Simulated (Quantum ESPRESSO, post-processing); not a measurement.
# 1T-PtTe2, 1 layer: solver and mixing choices, part 3 of 3

Aim: which eigensolver and mixing brings 1T-PtTe2, 1 layer to self-consistency fastest, and whether the result stays the same.

Quantum ESPRESSO 7.5; plane-wave DFT, PBE, GBRV ultrasoft pseudopotentials.

So far. Step 6 (SCF with pw.x: david, local-TF mixing, beta 0.7 …): Counted from each run's own zero (the valence top), the vacuum level differs from the first run's by +0 meV. Step 7 (Ground state: david, local-TF mixing, beta 0.2, history …): Counted from each run's own zero (the valence top), the vacuum level differs from the first run's by +0 meV.

### 8. SCF with pw.x: david, local-TF mixing, beta 0.4, history 4

File c6.in:

```
&control
  prefix = 'c6'
  outdir = './out'
  pseudo_dir = './pseudo'
  calculation = 'scf'
  tprnfor = .true.
/
&system
  ibrav = 0
  nat = 3
  ntyp = 2
  ecutwfc = 40
  ecutrho = 200
  occupations = 'smearing'
  smearing = 'fd'
  degauss = 0.004
  assume_isolated = 'esm'
  esm_bc = 'bc1'
/
&electrons
  conv_thr = 1e-07
  mixing_beta = 0.4
  electron_maxstep = 80
  mixing_mode = 'local-TF'
  diagonalization = 'david'
  mixing_ndim = 4
/
ATOMIC_SPECIES
  Te  127.6000  te_pbe_v1.uspp.F.UPF
  Pt  195.0840  pt_pbe_v1.4.uspp.F.UPF
CELL_PARAMETERS angstrom
  4.02000000000000 0.00000000000000 0.00000000000000
  -2.01000000000000 3.48142212321344 0.00000000000000
  0.00000000000000 0.00000000000000 19.44832677557552
ATOMIC_POSITIONS crystal
  Te  0.666666666667 0.333333333333 -0.062944406576
  Pt  0.000000000000 0.000000000000 0.000000000000
  Te  0.333333333333 0.666666666667 0.062944406576
K_POINTS automatic
  6 6 1 0 0 0
```

The run is started by

```bash
> OMP_NUM_THREADS=1 mpirun -n 4 pw.x -nk 2 -in c6.in > c6.out
```

The log of the run:

```text
[banner, memory and clock lines left out]
Program PWSCF v.7.5 starts
[...]
Message from routine setup:
[...]
number of electrons       =        28.00
     number of Kohn-Sham states=           18
     kinetic-energy cutoff     =      40.0000  Ry
     charge density cutoff     =     200.0000  Ry
[...]
number of k points=     7  Fermi-Dirac smearing, width (Ry)=  0.0040
[...]
Dense  grid:    87693 G-vectors     FFT dimensions: (  36,  36, 180)
[...]
negative rho (up, down):  1.786E-01 0.000E+00
     Starting wfcs are   20 randomized atomic wfcs
[...]
negative rho (up, down):  1.661E-01 0.000E+00
[...]
estimated scf accuracy    <       1.24535959 Ry
[...]
negative rho (up, down):  1.621E-01 0.000E+00
[...]
estimated scf accuracy    <       0.43130827 Ry
[...]
negative rho (up, down):  1.720E-01 0.000E+00
[...]
estimated scf accuracy    <       0.00731380 Ry
[...]
negative rho (up, down):  1.734E-01 0.000E+00
[...]
estimated scf accuracy    <       0.01630063 Ry
[...]
negative rho (up, down):  1.758E-01 0.000E+00
[...]
estimated scf accuracy    <       0.01054242 Ry
[...]
negative rho (up, down):  1.722E-01 0.000E+00
[...]
estimated scf accuracy    <       0.00433361 Ry
[...]
negative rho (up, down):  1.700E-01 0.000E+00
[...]
estimated scf accuracy    <       0.00250810 Ry
[...]
negative rho (up, down):  1.698E-01 0.000E+00
[...]
estimated scf accuracy    <       0.00033505 Ry
[...]
negative rho (up, down):  1.695E-01 0.000E+00
[...]
estimated scf accuracy    <       0.00004894 Ry
[...]
negative rho (up, down):  1.681E-01 0.000E+00
[...]
estimated scf accuracy    <       0.00002922 Ry
[...]
negative rho (up, down):  1.675E-01 0.000E+00
[...]
estimated scf accuracy    <       0.00001047 Ry
[...]
negative rho (up, down):  1.676E-01 0.000E+00
[...]
estimated scf accuracy    <       0.00000251 Ry
[...]
negative rho (up, down):  1.674E-01 0.000E+00
[...]
estimated scf accuracy    <       0.00000103 Ry
[...]
negative rho (up, down):  1.673E-01 0.000E+00
[...]
estimated scf accuracy    <       0.00000071 Ry
[...]
negative rho (up, down):  1.671E-01 0.000E+00
[...]
estimated scf accuracy    <       0.00000025 Ry
[...]
negative rho (up, down):  1.671E-01 0.000E+00
[...]
estimated scf accuracy    <       0.00000047 Ry
[...]
negative rho (up, down):  1.671E-01 0.000E+00
[...]
estimated scf accuracy    <       0.00000056 Ry
[...]
negative rho (up, down):  1.671E-01 0.000E+00
[...]
the Fermi energy is    -4.2645 ev
!    total energy              =    -263.73402924 Ry
     estimated scf accuracy    <       0.00000006 Ry
     smearing contrib. (-TS)   =      -0.00000207 Ry
     internal energy E=F+TS    =    -263.73402717 Ry
[...]
one-electron contribution =     346.12203968 Ry
     hartree contribution      =    -174.14174905 Ry
     xc contribution           =     -85.96888448 Ry
     ewald contribution        =    -349.74543332 Ry
     convergence has been achieved in  18 iterations
     negative rho (up, down):  1.671E-01 0.000E+00
[...]
Total force =     0.120141     Total SCF correction =     0.000461
[...]
```

It took 18 s on 4 MPI ranks of Arm Neoverse V1, shared host; peak memory 0.64 GiB.

This step gave:

```
Fermi energy                                                   : -4.264 eV
valence top, on the run's zero                                 : -4.814 eV
conduction bottom, on the run's zero                           : -3.740 eV
vacuum line at the lower end of the cell, over the valence top : 4.814 eV
vacuum line at the upper end of the cell, over the valence top : 4.814 eV
```

The program's own clock; routines nest. Time by routine:

| routine | wall time (s) | calls |
| --- | --- | --- |
| PWSCF | 17.17 | 1 |
| electrons | 16.25 | 1 |
| c_bands | 7.79 | 18 |
| cegterg | 7.06 | 72 |
| h_psi | 4.99 | 577 |
| vloc_psi | 4.15 | 577 |
| fftw | 4.1 | 10316 |
| mix_rho | 2.99 | 18 |
| sum_band | 2.84 | 18 |
| newd | 1.88 | 19 |
| ffts | 1.52 | 2128 |
| v_of_rho | 0.86 | 19 |
| init_run | 0.54 | 1 |
| calbec | 0.54 | 665 |

Counted from each run's own zero (the valence top), the vacuum level differs from the first run's by -3 meV.

### 9. Self-consistent run: cg, local-TF mixing, beta 0.4, history 8

c7.in, as its differences from the input of step 8:

```diff
@@ -1,3 +1,3 @@
 &control
-  prefix = 'c6'
+  prefix = 'c7'
   outdir = './out'
@@ -24,4 +24,4 @@
   mixing_mode = 'local-TF'
-  diagonalization = 'david'
-  mixing_ndim = 4
+  diagonalization = 'cg'
+  mixing_ndim = 8
 /
```

The run is started by

```bash
> OMP_NUM_THREADS=1 mpirun -n 4 pw.x -nk 2 -in c7.in > c7.out
```

The log of the run:

```text
[banner, memory and clock lines left out]
Program PWSCF v.7.5 starts
[...]
Message from routine setup:
[...]
number of electrons       =        28.00
     number of Kohn-Sham states=           18
     kinetic-energy cutoff     =      40.0000  Ry
     charge density cutoff     =     200.0000  Ry
[...]
number of k points=     7  Fermi-Dirac smearing, width (Ry)=  0.0040
[...]
Dense  grid:    87693 G-vectors     FFT dimensions: (  36,  36, 180)
[...]
negative rho (up, down):  1.786E-01 0.000E+00
     Starting wfcs are   20 randomized atomic wfcs
[...]
negative rho (up, down):  1.640E-01 0.000E+00
[...]
estimated scf accuracy    <       1.77880551 Ry
[...]
negative rho (up, down):  1.592E-01 0.000E+00
[...]
estimated scf accuracy    <       0.52450933 Ry
[...]
negative rho (up, down):  1.674E-01 0.000E+00
[...]
estimated scf accuracy    <       0.03918640 Ry
[...]
negative rho (up, down):  1.722E-01 0.000E+00
[...]
estimated scf accuracy    <       0.00334673 Ry
[...]
negative rho (up, down):  1.736E-01 0.000E+00
[...]
estimated scf accuracy    <       0.00943131 Ry
[...]
negative rho (up, down):  1.721E-01 0.000E+00
[...]
estimated scf accuracy    <       0.00008643 Ry
[...]
negative rho (up, down):  1.693E-01 0.000E+00
[...]
estimated scf accuracy    <       0.00008053 Ry
[...]
negative rho (up, down):  1.684E-01 0.000E+00
[...]
estimated scf accuracy    <       0.00008242 Ry
[...]
negative rho (up, down):  1.673E-01 0.000E+00
[...]
estimated scf accuracy    <       0.00019808 Ry
[...]
negative rho (up, down):  1.672E-01 0.000E+00
[...]
estimated scf accuracy    <       0.00003990 Ry
[...]
negative rho (up, down):  1.671E-01 0.000E+00
[...]
estimated scf accuracy    <       0.00001827 Ry
[...]
negative rho (up, down):  1.671E-01 0.000E+00
[...]
estimated scf accuracy    <       0.00000010 Ry
[...]
negative rho (up, down):  1.671E-01 0.000E+00
[...]
the Fermi energy is    -4.2670 ev
!    total energy              =    -263.73402925 Ry
     estimated scf accuracy    <       0.00000009 Ry
     smearing contrib. (-TS)   =      -0.00000207 Ry
     internal energy E=F+TS    =    -263.73402718 Ry
[...]
one-electron contribution =     346.11416477 Ry
     hartree contribution      =    -174.13336546 Ry
     xc contribution           =     -85.96939318 Ry
     ewald contribution        =    -349.74543332 Ry
     convergence has been achieved in  13 iterations
     negative rho (up, down):  1.671E-01 0.000E+00
[...]
Total force =     0.120043     Total SCF correction =     0.000047
[...]
```

Elapsed: 14 s, on 4 MPI ranks; peak memory 0.52 GiB.

Read from the output:

- Fermi energy: -4.267 eV
- valence top, on the run's zero: -4.817 eV
- conduction bottom, on the run's zero: -3.743 eV
- vacuum line at the lower end of the cell, over the valence top: 4.817 eV
- vacuum line at the upper end of the cell, over the valence top: 4.817 eV

The program's own clock; routines nest. Time by routine:

| routine | wall time (s) | calls |
| --- | --- | --- |
| PWSCF | 13.45 | 1 |
| electrons | 12.53 | 1 |
| c_bands | 6.49 | 13 |
| ccgdiagg | 5.21 | 52 |
| h_psi | 4.44 | 2524 |
| hs_1psi | 3.92 | 2472 |
| vloc_psi | 3.21 | 2524 |
| fftw | 3.13 | 7768 |
| mix_rho | 2.1 | 13 |
| sum_band | 2.04 | 13 |
| newd | 1.39 | 14 |
| wfcrot | 1.18 | 52 |
| ffts | 1.06 | 1503 |
| calbec | 0.97 | 5064 |

Counted from each run's own zero (the valence top), the vacuum level differs from the first run's by -0 meV.

### 10. Ground state: ppcg, local-TF mixing, beta 0.4, history 8

c8.in, as its differences from the input of step 9:

```diff
@@ -1,3 +1,3 @@
 &control
-  prefix = 'c7'
+  prefix = 'c8'
   outdir = './out'
@@ -24,3 +24,3 @@
   mixing_mode = 'local-TF'
-  diagonalization = 'cg'
+  diagonalization = 'ppcg'
   mixing_ndim = 8
```

The run is started by

```bash
> OMP_NUM_THREADS=1 mpirun -n 4 pw.x -nk 2 -in c8.in > c8.out
```

The log of the run:

```text
[banner, memory and clock lines left out]
Program PWSCF v.7.5 starts

          URL

 %%%%%%%%%%%%%%%%%%%%%%%%%%%%%%%%%%%%%%%%%%%%%%%%%%%%%%%%%%%%%%%%%%%%%%%%%%%%%%
     Error in routine iosys (1):
     PPCG diagonalization not supported anymore (Dec. 2024)
 %%%%%%%%%%%%%%%%%%%%%%%%%%%%%%%%%%%%%%%%%%%%%%%%%%%%%%%%%%%%%%%%%%%%%%%%%%%%%%

     stopping ...
[the rest left out]
```

Wall time 0.49 s (4 MPI ranks); peak memory 0.09 GiB.

The input was rejected at the start.

The fault put into the input: an eigensolver that this release has dropped (electrons.diagonalization = "ppcg").

The message: “iosys (1): PPCG diagonalization not supported anymore (Dec. 2024)”. This release no longer has that solver; david, paro or rmm-davidson serve.

### 11. SCF with pw.x: paro, local-TF mixing, beta 0.4, history 8

c9.in, as its differences from the input of step 10:

```diff
@@ -1,3 +1,3 @@
 &control
-  prefix = 'c8'
+  prefix = 'c9'
   outdir = './out'
@@ -24,3 +24,3 @@
   mixing_mode = 'local-TF'
-  diagonalization = 'ppcg'
+  diagonalization = 'paro'
   mixing_ndim = 8
```

The run is started by

```bash
> OMP_NUM_THREADS=1 mpirun -n 4 pw.x -nk 2 -in c9.in > c9.out
```

The log of the run:

```text
[banner, memory and clock lines left out]
Program PWSCF v.7.5 starts
[...]
Message from routine setup:
[...]
number of electrons       =        28.00
     number of Kohn-Sham states=           18
     kinetic-energy cutoff     =      40.0000  Ry
     charge density cutoff     =     200.0000  Ry
[...]
number of k points=     7  Fermi-Dirac smearing, width (Ry)=  0.0040
[...]
Dense  grid:    87693 G-vectors     FFT dimensions: (  36,  36, 180)
[...]
negative rho (up, down):  1.786E-01 0.000E+00
     Starting wfcs are   20 randomized atomic wfcs
[...]
negative rho (up, down):  1.638E-01 0.000E+00
[...]
estimated scf accuracy    <       1.87271208 Ry
[...]
negative rho (up, down):  1.594E-01 0.000E+00
[...]
estimated scf accuracy    <       0.47622259 Ry
[...]
negative rho (up, down):  1.669E-01 0.000E+00
[...]
estimated scf accuracy    <       0.03421727 Ry
[...]
negative rho (up, down):  1.736E-01 0.000E+00
[...]
estimated scf accuracy    <       0.00466595 Ry
[...]
negative rho (up, down):  1.721E-01 0.000E+00
[...]
estimated scf accuracy    <       0.00086436 Ry
[...]
negative rho (up, down):  1.701E-01 0.000E+00
[...]
estimated scf accuracy    <       0.00008009 Ry
[...]
negative rho (up, down):  1.694E-01 0.000E+00
[...]
estimated scf accuracy    <       0.00007200 Ry
[...]
negative rho (up, down):  1.676E-01 0.000E+00
[...]
estimated scf accuracy    <       0.00003338 Ry
[...]
negative rho (up, down):  1.671E-01 0.000E+00
[...]
estimated scf accuracy    <       0.00000284 Ry
[...]
negative rho (up, down):  1.671E-01 0.000E+00
[...]
estimated scf accuracy    <       0.00000120 Ry
[...]
negative rho (up, down):  1.670E-01 0.000E+00
[...]
estimated scf accuracy    <       0.00000011 Ry
[...]
negative rho (up, down):  1.671E-01 0.000E+00
[...]
the Fermi energy is    -4.2684 ev
!    total energy              =    -263.73402927 Ry
     estimated scf accuracy    <       0.00000005 Ry
     smearing contrib. (-TS)   =      -0.00000207 Ry
     internal energy E=F+TS    =    -263.73402721 Ry
[...]
one-electron contribution =     346.12005066 Ry
     hartree contribution      =    -174.13976809 Ry
     xc contribution           =     -85.96887646 Ry
     ewald contribution        =    -349.74543332 Ry
     convergence has been achieved in  12 iterations
     negative rho (up, down):  1.671E-01 0.000E+00
[...]
Total force =     0.120070     Total SCF correction =     0.000255
[...]
```

Elapsed: 25 s, on 4 MPI ranks; peak memory 0.42 GiB.

Numbers from this step:

```
Fermi energy                                                   : -4.268 eV
valence top, on the run's zero                                 : -4.818 eV
conduction bottom, on the run's zero                           : -3.744 eV
vacuum line at the lower end of the cell, over the valence top : 4.818 eV
vacuum line at the upper end of the cell, over the valence top : 4.818 eV
```

The program's own clock; routines nest. Time by routine:

| routine | wall time (s) | calls |
| --- | --- | --- |
| PWSCF | 24.86 | 1 |
| electrons | 23.93 | 1 |
| c_bands | 18.31 | 12 |
| paro_k | 16.81 | 48 |
| h_psi | 11.11 | 1808 |
| vloc_psi | 9 | 1808 |
| fftw | 8.17 | 20434 |
| mix_rho | 1.95 | 12 |
| sum_band | 1.9 | 12 |
| newd | 1.31 | 13 |
| calbec | 1.14 | 1872 |
| h_psi:calbec | 1.05 | 1808 |
| ffts | 0.98 | 1378 |
| add_vuspsi | 0.97 | 1808 |

Counted from each run's own zero (the valence top), the vacuum level differs from the first run's by +1 meV.

### 12. Self-consistent run: rmm-davidson, local-TF mixing, beta 0.4, history 8

c10.in, as its differences from the input of step 11:

```diff
@@ -1,3 +1,3 @@
 &control
-  prefix = 'c9'
+  prefix = 'c10'
   outdir = './out'
@@ -24,3 +24,3 @@
   mixing_mode = 'local-TF'
-  diagonalization = 'paro'
+  diagonalization = 'rmm-davidson'
   mixing_ndim = 8
```

The run is started by

```bash
> OMP_NUM_THREADS=1 mpirun -n 4 pw.x -nk 2 -in c10.in > c10.out
```

The log of the run:

```text
[banner, memory and clock lines left out]
Program PWSCF v.7.5 starts
[...]
Message from routine setup:
[...]
number of electrons       =        28.00
     number of Kohn-Sham states=           18
     kinetic-energy cutoff     =      40.0000  Ry
     charge density cutoff     =     200.0000  Ry
[...]
number of k points=     7  Fermi-Dirac smearing, width (Ry)=  0.0040
[...]
Dense  grid:    87693 G-vectors     FFT dimensions: (  36,  36, 180)
[...]
negative rho (up, down):  1.786E-01 0.000E+00
     Starting wfcs are   20 randomized atomic wfcs
[...]
negative rho (up, down):  1.661E-01 0.000E+00
[...]
estimated scf accuracy    <       1.24535959 Ry
[...]
negative rho (up, down):  1.621E-01 0.000E+00
[...]
estimated scf accuracy    <       0.43130827 Ry
[...]
negative rho (up, down):  1.681E-01 0.000E+00
[...]
estimated scf accuracy    <       0.01390513 Ry
[...]
negative rho (up, down):  1.682E-01 0.000E+00
[...]
estimated scf accuracy    <       0.00704732 Ry
[...]
negative rho (up, down):  1.674E-01 0.000E+00
[...]
estimated scf accuracy    <       0.00755634 Ry
[...]
negative rho (up, down):  1.798E-01 0.000E+00
[...]
estimated scf accuracy    <       0.01194597 Ry
[...]
negative rho (up, down):  1.696E-01 0.000E+00
[...]
estimated scf accuracy    <       0.00992043 Ry
[...]
negative rho (up, down):  1.691E-01 0.000E+00
[...]
estimated scf accuracy    <       0.00196131 Ry
[...]
negative rho (up, down):  1.688E-01 0.000E+00
[...]
estimated scf accuracy    <       0.00198088 Ry
[...]
negative rho (up, down):  1.686E-01 0.000E+00
[...]
estimated scf accuracy    <       0.00063280 Ry
[...]
negative rho (up, down):  1.676E-01 0.000E+00
[...]
estimated scf accuracy    <       0.00001126 Ry
[...]
negative rho (up, down):  1.674E-01 0.000E+00
[...]
estimated scf accuracy    <       0.00001995 Ry
[...]
negative rho (up, down):  1.676E-01 0.000E+00
[...]
estimated scf accuracy    <       0.00014070 Ry
[...]
negative rho (up, down):  1.671E-01 0.000E+00
[...]
estimated scf accuracy    <       0.00000420 Ry
[...]
negative rho (up, down):  1.671E-01 0.000E+00
[...]
estimated scf accuracy    <       0.00000233 Ry
[...]
negative rho (up, down):  1.671E-01 0.000E+00
[...]
estimated scf accuracy    <       0.00000215 Ry
[...]
negative rho (up, down):  1.671E-01 0.000E+00
[...]
estimated scf accuracy    <       0.00000113 Ry
[...]
negative rho (up, down):  1.671E-01 0.000E+00
[...]
estimated scf accuracy    <       0.00000029 Ry
[...]
negative rho (up, down):  1.671E-01 0.000E+00
[...]
the Fermi energy is    -4.2669 ev
!    total energy              =    -263.73402928 Ry
     estimated scf accuracy    <       0.00000002 Ry
     smearing contrib. (-TS)   =      -0.00000207 Ry
     internal energy E=F+TS    =    -263.73402722 Ry
[...]
one-electron contribution =     346.11908611 Ry
     hartree contribution      =    -174.13863412 Ry
     xc contribution           =     -85.96904589 Ry
     ewald contribution        =    -349.74543332 Ry
     convergence has been achieved in  19 iterations
     negative rho (up, down):  1.671E-01 0.000E+00
[...]
Total force =     0.120101     Total SCF correction =     0.000271
[...]
```

The job ended after 16 s (4 MPI ranks; peak memory 0.65 GiB).

Read from the output:

```
Fermi energy                                                   : -4.267 eV
valence top, on the run's zero                                 : -4.817 eV
conduction bottom, on the run's zero                           : -3.743 eV
vacuum line at the lower end of the cell, over the valence top : 4.817 eV
vacuum line at the upper end of the cell, over the valence top : 4.817 eV
```

The program's own clock; routines nest. Time by routine:

| routine | wall time (s) | calls |
| --- | --- | --- |
| PWSCF | 15.76 | 1 |
| electrons | 14.84 | 1 |
| c_bands | 5.92 | 19 |
| h_psi | 4.31 | 395 |
| fftw | 3.65 | 9288 |
| vloc_psi | 3.6 | 395 |
| mix_rho | 3.19 | 19 |
| sum_band | 2.97 | 19 |
| crmmdiagg | 2.58 | 56 |
| newd | 1.96 | 20 |
| ffts | 1.6 | 2253 |
| wfcrot | 1.44 | 60 |
| v_of_rho | 0.91 | 20 |
| init_run | 0.53 | 1 |

Counted from each run's own zero (the valence top), the vacuum level differs from the first run's by -0 meV.

### 13. The series side by side

All levels:

| level | vacuum level over the valence top (eV) | its change from the first (meV) | energy from the first (meV an atom) | SCF iterations | wall time (s) | peak memory (GiB) | CPU time (s) |
| --- | --- | --- | --- | --- | --- | --- | --- |
| david, local-TF mixing, beta 0.4, history 8 | 4.817 | 0 | 0 | 20 | 19.73 | 0.63 | 78.63 |
| david, plain mixing, beta 0.4, history 8 | 4.818 | 0.5083 | 2.72e-4 | 16 | 13.4 | 0.42 | 53.31 |
| david, plain mixing, beta 0.7, history 8 | 4.817 | -0.04833 | -9.07e-5 | 21 | 16.93 | 0.56 | 67.42 |
| david, TF mixing, beta 0.4, history 8 | 4.814 | -3.423 | -1.36e-4 | 21 | 16.34 | 0.6 | 65.06 |
| david, local-TF mixing, beta 0.7, history 8 | 4.818 | 0.475 | -9.07e-5 | 14 | 14.45 | 0.54 | 57.5 |
| david, local-TF mixing, beta 0.2, history 8 | 4.818 | 0.285 | 1.36e-4 | 25 | 23.25 | 0.65 | 92.69 |
| david, local-TF mixing, beta 0.4, history 4 | 4.814 | -2.793 | 0 | 18 | 17.72 | 0.64 | 70.59 |
| cg, local-TF mixing, beta 0.4, history 8 | 4.817 | -0.3633 | -4.54e-5 | 13 | 14 | 0.52 | 55.69 |
| paro, local-TF mixing, beta 0.4, history 8 | 4.818 | 1.127 | -1.36e-4 | 12 | 25.41 | 0.42 | 101.3 |
| rmm-davidson, local-TF mixing, beta 0.4, history 8 | 4.817 | -0.3633 | -1.81e-4 | 19 | 16.3 | 0.65 | 64.93 |

### 14. Outcome

- fastest: david, plain mixing, beta 0.4, history 8: 13 s, 16 iterations
- slowest that converged: paro, local-TF mixing, beta 0.4, history 8: 25 s, 12 iterations
- fewest iterations: paro, local-TF mixing, beta 0.4, history 8: 12
- largest change of the vacuum level: 3 meV

In words: The fastest choice is david, plain mixing, beta 0.4, history 8: 13 s, 16 iterations. The converged runs took 12 to 25 iterations and agree within 5 meV in the vacuum level; counts also move with the parallel layout and the random start, so differences of a few iterations rank nothing. Refused or stopped by an error: ppcg, local-TF mixing, beta 0.4, history 8. The times come from a shared host and are rough. Peak memory is sampled during the run and can miss the peak. The geometry is as built, not relaxed.

[Logs are printed without paths, hosts, clocks, repeated set-up lines and the standing remarks that a program may print on its own settings, such as how far it seeks lower states.]

[Hosts, paths, dates, database ids (printed as entryN), source tags and the programs' standing remarks are cut or masked in the printed files.]

[Maps of the electrostatic potential energy from the unnamed code leave out the sawtooth potential of an applied field or a dipole correction, so their vacuum need not be flat; planar profiles and work functions include it.]
